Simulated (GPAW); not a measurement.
## 1T-SnSSe monolayer in an electric field

How does 1T-SnSSe monolayer screen a perpendicular field?

Calculated with GPAW 26.7.0; GPAW, PAW setups; layer in a repeated cell with vacuum, relaxation of atoms and in-plane cell, in the first sound run; inputs show where later runs differ.

### 1. Starting point

The cell holds 3 atoms: 1 Se, 1 Sn and 1 S. Cell: a = 3.785 Å, b = 3.785 Å, c = 18.048 Å, α = 90.0°, β = 90.0°, γ = 120.0°. Vacuum lies along c.

### 2. Relaxing the atoms

The atoms are relaxed first, since the surface dipole, and with it the work function, follows the positions of the outer layers.

The input, run.py:

```python
import json
import numpy as np
from ase import Atoms
from ase.filters import FrechetCellFilter
from ase.optimize import BFGS
from gpaw import GPAW, PW

slab = Atoms(
    ['Se', 'Sn', 'S'],
    positions=[
        [1.89250, 1.09264, 8.00000],
        [0.00000, 0.00000, 9.15344],
        [-0.00000, 2.18527, 10.04787]],
    cell=[[3.785, 0.0, 0.0], [-1.8925, 3.27791, 0.0], [0.0, 0.0, 18.0479]],
    pbc=[True, True, True])

slab.calc = GPAW(mode=PW(600), xc='PBE', kpts={'size': (9, 9, 1), 'gamma': True},
                 occupations={'name': 'fermi-dirac', 'width': 0.05}, nbands='200%',
                 convergence={'density': 1e-05}, maxiter=200,
                 symmetry={'tolerance': 1e-3}, txt='slab.txt')
result = {}
# The in-plane cell is free; stress needs a cell that repeats along all three vectors
path = []
opt = BFGS(FrechetCellFilter(slab, mask=[1, 1, 0, 0, 0, 1]), maxstep=0.2)
opt.attach(lambda: path.append((slab.get_potential_energy(), slab.positions.tolist(), slab.get_forces().tolist())))
result['relaxed'] = bool(opt.run(fmax=0.02, steps=45))
result['path'] = path
result['cell'] = slab.cell.tolist()
print('in-plane lattice', slab.cell.cellpar().round(4)[[0, 1, 5]])
energy = slab.get_potential_energy()
fermi = slab.calc.get_fermi_level()
v = slab.calc.get_electrostatic_potential().mean((0, 1)) - fermi
n = slab.calc.get_pseudo_density().mean((0, 1))
L = slab.cell[2, 2]
z = np.arange(len(v)) * L / len(v)
low, high = slab.positions[:, 2].min(), slab.positions[:, 2].max()
below, above = np.interp([low - 5.8, high + 5.8], z, v)
slopes = [np.interp(x, z, np.gradient(v, z)) for x in (low - 5.8, high + 5.8)]
eps = np.array([[slab.calc.get_eigenvalues(k, s) for k in range(len(slab.calc.get_ibz_k_points()))]
                for s in range(slab.calc.get_number_of_spins())]) - fermi
top, bottom = eps[eps < 0].max(), eps[eps > 0].min()
dipole = slab.get_dipole_moment()[2]
print(f'energy {energy:.4f} eV, Fermi level {fermi:.4f} eV, dipole {dipole:.5f} e A')
print(f'potential 5.8 A off the faces, from the Fermi level: lower {below:.4f} eV, upper {above:.4f} eV')
print(f'slope of the potential there: lower {slopes[0]:.5f}, upper {slopes[1]:.5f} eV/A')
print(f'nearest levels on the mesh: {top:.4f} and {bottom:.4f} eV')
print('magnetic moment', round(slab.get_magnetic_moment(), 3))
result.update(energy=energy, fermi=fermi, dipole=dipole, below=below, above=above, slopes=slopes, edges=[top, bottom],
              z=z.tolist(), v=v.tolist(), n=n.tolist(), positions=slab.positions.tolist(),
              forces=slab.get_forces(apply_constraint=False).tolist(), moments=slab.get_magnetic_moments().tolist())
json.dump(result, open('result.json', 'w'))
```

Launch:

```sh
OMP_NUM_THREADS=1 OPENBLAS_NUM_THREADS=1 python run.py
```

Output:

```text
Step          Energy          fmax
BFGS:    0      -10.023617        5.205876
BFGS:    1      -11.199655        3.625857
BFGS:    2      -12.161005        1.676422
BFGS:    3      -12.313116        0.986805
BFGS:    4      -12.374845        0.921521
BFGS:    5      -12.440333        1.104988
BFGS:    6      -12.533251        1.078844
BFGS:    7      -12.622398        0.737424
BFGS:    8      -12.696544        0.413280
BFGS:    9      -12.704885        0.190312
BFGS:   10      -12.705721        0.111110
BFGS:   11      -12.706190        0.003885
in-plane lattice [  3.7808   3.7808 120.    ]
energy -12.7062 eV, Fermi level -2.0919 eV, dipole -0.03154 e A
potential 5.8 A off the faces, from the Fermi level: lower 5.6771 eV, upper 5.7635 eV
slope of the potential there: lower -0.02558, upper -0.02558 eV/A
nearest levels on the mesh: -0.5234 and 0.5176 eV
magnetic moment 0.0
```

Wall time 8.7 min (1 thread of Arm Neoverse V2, shared host); peak memory 0.45 GiB.

Numbers from this step:

| Quantity | Value |
| --- | --- |
| dipole along the normal | -0.03154 e·Å |
| levels nearest the Fermi level on the mesh | -0.5234, 0.5176 eV from the Fermi level |

Electrostatic potential energy of an electron (without an applied field's), less the Fermi level, planar mean against z:

```
z (Å)  electrostatic potential energy of an electron (without an applied field's), less the Fermi level, planar mean (eV)
  0.0                                                                                                                5.72
  0.5                                                                                                                5.71
  1.0                                                                                                                5.70
  1.5                                                                                                                5.68
  2.0                                                                                                                5.67
  2.5                                                                                                                5.66
  3.0                                                                                                                5.64
  3.5                                                                                                                5.63
  4.0                                                                                                                5.62
  4.5                                                                                                                5.60
  5.0                                                                                                                5.57
  5.5                                                                                                                5.47
  6.0                                                                                                                5.09
  6.5                                                                                                                3.44
  7.0                                                                                                               -3.16
  7.5                                                                                                               -14.4
  8.0                                                                                                               -5.96
  8.5                                                                                                               -5.69
  9.0                                                                                                               -14.5
  9.5                                                                                                               -10.1
 10.0                                                                                                               -5.04
 10.5                                                                                                               -12.2
 11.0                                                                                                               -3.20
 11.5                                                                                                                3.75
 12.0                                                                                                                5.42
 12.5                                                                                                                5.77
 13.0                                                                                                                5.83
 13.5                                                                                                                5.83
 14.0                                                                                                                5.82
 14.5                                                                                                                5.81
 15.0                                                                                                                5.80
 15.5                                                                                                                5.79
 16.0                                                                                                                5.77
 16.5                                                                                                                5.76
 17.0                                                                                                                5.75
 17.5                                                                                                                5.73
```

The pseudo valence density, planar mean by z:

| z (Å) | pseudo valence density, planar mean (e/Å³) |
| --- | --- |
| 4.0 | 6.2e-5 |
| 4.5 | 2.7e-4 |
| 5.0 | 0.00119 |
| 5.5 | 0.00522 |
| 6.0 | 0.0237 |
| 6.5 | 0.0997 |
| 7.0 | 0.276 |
| 7.5 | 0.189 |
| 8.0 | 0.360 |
| 8.5 | 0.397 |
| 9.0 | 1.06 |
| 9.5 | 0.658 |
| 10.0 | 0.375 |
| 10.5 | 0.309 |
| 11.0 | 0.285 |
| 11.5 | 0.108 |
| 12.0 | 0.0247 |
| 12.5 | 0.00522 |
| 13.0 | 0.00111 |
| 13.5 | 2.4e-4 |
| 14.0 | 5.3e-5 |

The relaxation lowered the energy of the cell by 2.68 eV (energies extrapolated to zero smearing; the optimiser's log prints free energies). The largest force left on a free atom is 0.0039 eV/Å.

### 3. The slab's potential

The work function is the vacuum plateau of the electrostatic potential less the Fermi level; a dipole layer lets the two faces have plateaus of their own.

This step: GPAW, PAW setups; slab in vacuum (GPAW 26.7.0).

The cell differs from the one that the last finished run ended in (c 18.048 → 19.070 Å).

run.py: that of step 2 with these lines changed.

```diff
@@ -3,4 +3,2 @@
 from ase import Atoms
-from ase.filters import FrechetCellFilter
-from ase.optimize import BFGS
 from gpaw import GPAW, PW
@@ -10,21 +8,14 @@
     positions=[
-        [1.89250, 1.09264, 8.00000],
-        [0.00000, 0.00000, 9.15344],
-        [-0.00000, 2.18527, 10.04787]],
-    cell=[[3.785, 0.0, 0.0], [-1.8925, 3.27791, 0.0], [0.0, 0.0, 18.0479]],
-    pbc=[True, True, True])
+        [1.89039, 1.09142, 8.00000],
+        [0.00000, -0.00000, 9.61268],
+        [-0.00000, 2.18283, 11.06959]],
+    cell=[[3.78077, -0.0, 0.0], [-1.89039, 3.27425, 0.0], [0.0, 0.0, 19.0696]],
+    pbc=[True, True, False])
 
-slab.calc = GPAW(mode=PW(600), xc='PBE', kpts={'size': (9, 9, 1), 'gamma': True},
+slab.calc = GPAW(mode=PW(400), xc='PBE', kpts={'size': (9, 9, 1), 'gamma': True},
                  occupations={'name': 'fermi-dirac', 'width': 0.05}, nbands='200%',
                  convergence={'density': 1e-05}, maxiter=200,
+                 poissonsolver={'dipolelayer': 'xy'},
                  symmetry={'tolerance': 1e-3}, txt='slab.txt')
 result = {}
-# The in-plane cell is free; stress needs a cell that repeats along all three vectors
-path = []
-opt = BFGS(FrechetCellFilter(slab, mask=[1, 1, 0, 0, 0, 1]), maxstep=0.2)
-opt.attach(lambda: path.append((slab.get_potential_energy(), slab.positions.tolist(), slab.get_forces().tolist())))
-result['relaxed'] = bool(opt.run(fmax=0.02, steps=45))
-result['path'] = path
-result['cell'] = slab.cell.tolist()
-print('in-plane lattice', slab.cell.cellpar().round(4)[[0, 1, 5]])
 energy = slab.get_potential_energy()
```

Output:

```text
energy -12.5563 eV, Fermi level -2.2905 eV, dipole -0.02286 e A
potential 5.8 A off the faces, from the Fermi level: lower 5.5591 eV, upper 5.8923 eV
slope of the potential there: lower -0.00004, upper 0.00002 eV/A
nearest levels on the mesh: -0.5228 and 0.5168 eV
magnetic moment 0.0
```

Elapsed: 23 s, on 1 thread; peak memory 0.2 GiB.

This step gave:

```
dipole along the normal                    : -0.02286 e·Å
levels nearest the Fermi level on the mesh : -0.5228, 0.5168 eV from the Fermi level
upper work function                        : 5.892 eV
lower work function                        : 5.559 eV
upper ionisation energy                    : 6.415 eV
```

Table of electrostatic potential energy of an electron (without an applied field's), less the Fermi level, planar mean by z:

```
z (Å)  electrostatic potential energy of an electron (without an applied field's), less the Fermi level, planar mean (eV)
  0.0                                                                                                                5.73
  0.5                                                                                                                5.56
  1.0                                                                                                                5.56
  1.5                                                                                                                5.56
  2.0                                                                                                                5.56
  2.5                                                                                                                5.56
  3.0                                                                                                                5.56
  3.5                                                                                                                5.56
  4.0                                                                                                                5.56
  4.5                                                                                                                5.56
  5.0                                                                                                                5.55
  5.5                                                                                                                5.53
  6.0                                                                                                                5.45
  6.5                                                                                                                5.07
  7.0                                                                                                                3.40
  7.5                                                                                                               -3.31
  8.0                                                                                                               -14.3
  8.5                                                                                                               -5.91
  9.0                                                                                                               -5.78
  9.5                                                                                                               -14.5
 10.0                                                                                                               -10.0
 10.5                                                                                                               -5.04
 11.0                                                                                                               -12.2
 11.5                                                                                                               -3.10
 12.0                                                                                                                3.79
 12.5                                                                                                                5.45
 13.0                                                                                                                5.80
 13.5                                                                                                                5.87
 14.0                                                                                                                5.89
 14.5                                                                                                                5.89
 15.0                                                                                                                5.89
 15.5                                                                                                                5.89
 16.0                                                                                                                5.89
 16.5                                                                                                                5.89
 17.0                                                                                                                5.89
 17.5                                                                                                                5.89
 18.0                                                                                                                5.89
 18.5                                                                                                                5.89
```

Pseudo valence density, planar mean against z:

| z (Å) | pseudo valence density, planar mean (e/Å³) |
| --- | --- |
| 0.00 | 0 |
| 0.42 | 0 |
| 1.06 | 0 |
| 1.48 | 0 |
| 2.12 | 0 |
| 2.54 | 0 |
| 2.97 | 1.3e-6 |
| 3.60 | 3.5e-6 |
| 4.03 | 1.4e-5 |
| 4.66 | 1.0e-4 |
| 5.09 | 3.5e-4 |
| 5.51 | 0.00124 |
| 6.14 | 0.00825 |
| 6.57 | 0.0294 |
| 7.20 | 0.167 |
| 7.63 | 0.299 |
| 8.05 | 0.183 |
| 8.69 | 0.345 |
| 9.11 | 0.469 |
| 9.75 | 1.08 |
| 10.17 | 0.445 |
| 10.81 | 0.363 |
| 11.23 | 0.295 |
| 11.65 | 0.231 |
| 12.29 | 0.0453 |
| 12.71 | 0.0121 |
| 13.35 | 0.00167 |
| 13.77 | 4.5e-4 |
| 14.20 | 1.2e-4 |
| 14.83 | 1.9e-5 |
| 15.26 | 5.3e-6 |
| 15.89 | 0 |
| 16.32 | 0 |
| 16.74 | 0 |
| 17.37 | 0 |
| 17.80 | 0 |
| 18.43 | 0 |
| 18.86 | 0 |

The layer is gapped, so the Fermi level lies somewhere inside the gap, set by smearing and numerics, and these work functions are no property of the material; the band edges below the vacuum level are. The potential is flat to 3.8e-5 eV/Å where it is read, so the vacuum is wide enough.

### 4. Field on

A uniform field along the normal polarises the slab; the atoms stay fixed, so this is the electronic response alone.

run.py: that of step 3 with these lines changed.

```diff
@@ -4,2 +4,3 @@
 from gpaw import GPAW, PW
+from gpaw.external import ConstantElectricField
 
@@ -18,2 +19,3 @@
                  poissonsolver={'dipolelayer': 'xy'},
+                 external=ConstantElectricField(-0.2, [0, 0, 1]),
                  symmetry={'tolerance': 1e-3}, txt='slab.txt')
```

Output:

```text
energy -12.5677 eV, Fermi level -2.2757 eV, dipole -0.09148 e A
potential 5.8 A off the faces, from the Fermi level: lower 5.0390 eV, upper 6.3766 eV
slope of the potential there: lower -0.00004, upper 0.00005 eV/A
nearest levels on the mesh: -0.5142 and 0.5110 eV
magnetic moment 0.0
```

Wall time 71 s (1 thread); peak memory 0.3 GiB.

Numbers from this step:

| Property | Result |
| --- | --- |
| dipole along the normal | -0.09148 e·Å |
| levels nearest the Fermi level on the mesh | -0.5142, 0.5110 eV from the Fermi level |
| potential below the slab, the applied field's own ramp left out | 5.039 eV from the Fermi level |
| potential above the slab, the applied field's own ramp left out | 6.377 eV from the Fermi level |

Electrostatic potential energy of an electron (without an applied field's), less the Fermi level, planar mean against z:

| z (Å) | electrostatic potential energy of an electron (without an applied field's), less the Fermi level, planar mean (eV) |
| --- | --- |
| 0.0 | 5.71 |
| 0.5 | 5.04 |
| 1.0 | 5.04 |
| 1.5 | 5.04 |
| 2.0 | 5.04 |
| 2.5 | 5.04 |
| 3.0 | 5.04 |
| 3.5 | 5.04 |
| 4.0 | 5.04 |
| 4.5 | 5.04 |
| 5.0 | 5.03 |
| 5.5 | 5.02 |
| 6.0 | 4.94 |
| 6.5 | 4.57 |
| 7.0 | 2.94 |
| 7.5 | -3.70 |
| 8.0 | -14.6 |
| 8.5 | -6.11 |
| 9.0 | -5.88 |
| 9.5 | -14.6 |
| 10.0 | -9.95 |
| 10.5 | -4.87 |
| 11.0 | -11.9 |
| 11.5 | -2.75 |
| 12.0 | 4.22 |
| 12.5 | 5.91 |
| 13.0 | 6.27 |
| 13.5 | 6.35 |
| 14.0 | 6.37 |
| 14.5 | 6.38 |
| 15.0 | 6.38 |
| 15.5 | 6.38 |
| 16.0 | 6.38 |
| 16.5 | 6.38 |
| 17.0 | 6.38 |
| 17.5 | 6.38 |
| 18.0 | 6.38 |
| 18.5 | 6.38 |

Force by atom:

| atom | x (eV/Å) | y (eV/Å) | z (eV/Å) | size |
| --- | --- | --- | --- | --- |
| Se1 | 0.0000 | 0.0000 | 0.0159 | 0.0159 |
| Sn2 | 0.0000 | 0.0000 | -0.0558 | 0.0558 |
| S3 | 0.0000 | 0.0000 | 0.0400 | 0.0400 |

The dipole is now -0.0915 e Å, against -0.023 in the run without a field.

[end of part 1 of 2]

[Logs are printed without paths, hosts, clocks, repeated set-up lines and the standing remarks that a program may print on its own settings, such as how far it seeks lower states.]

[Hosts, paths, dates, database ids (printed as entryN), source tags and the programs' standing remarks are cut or masked in the printed files.]
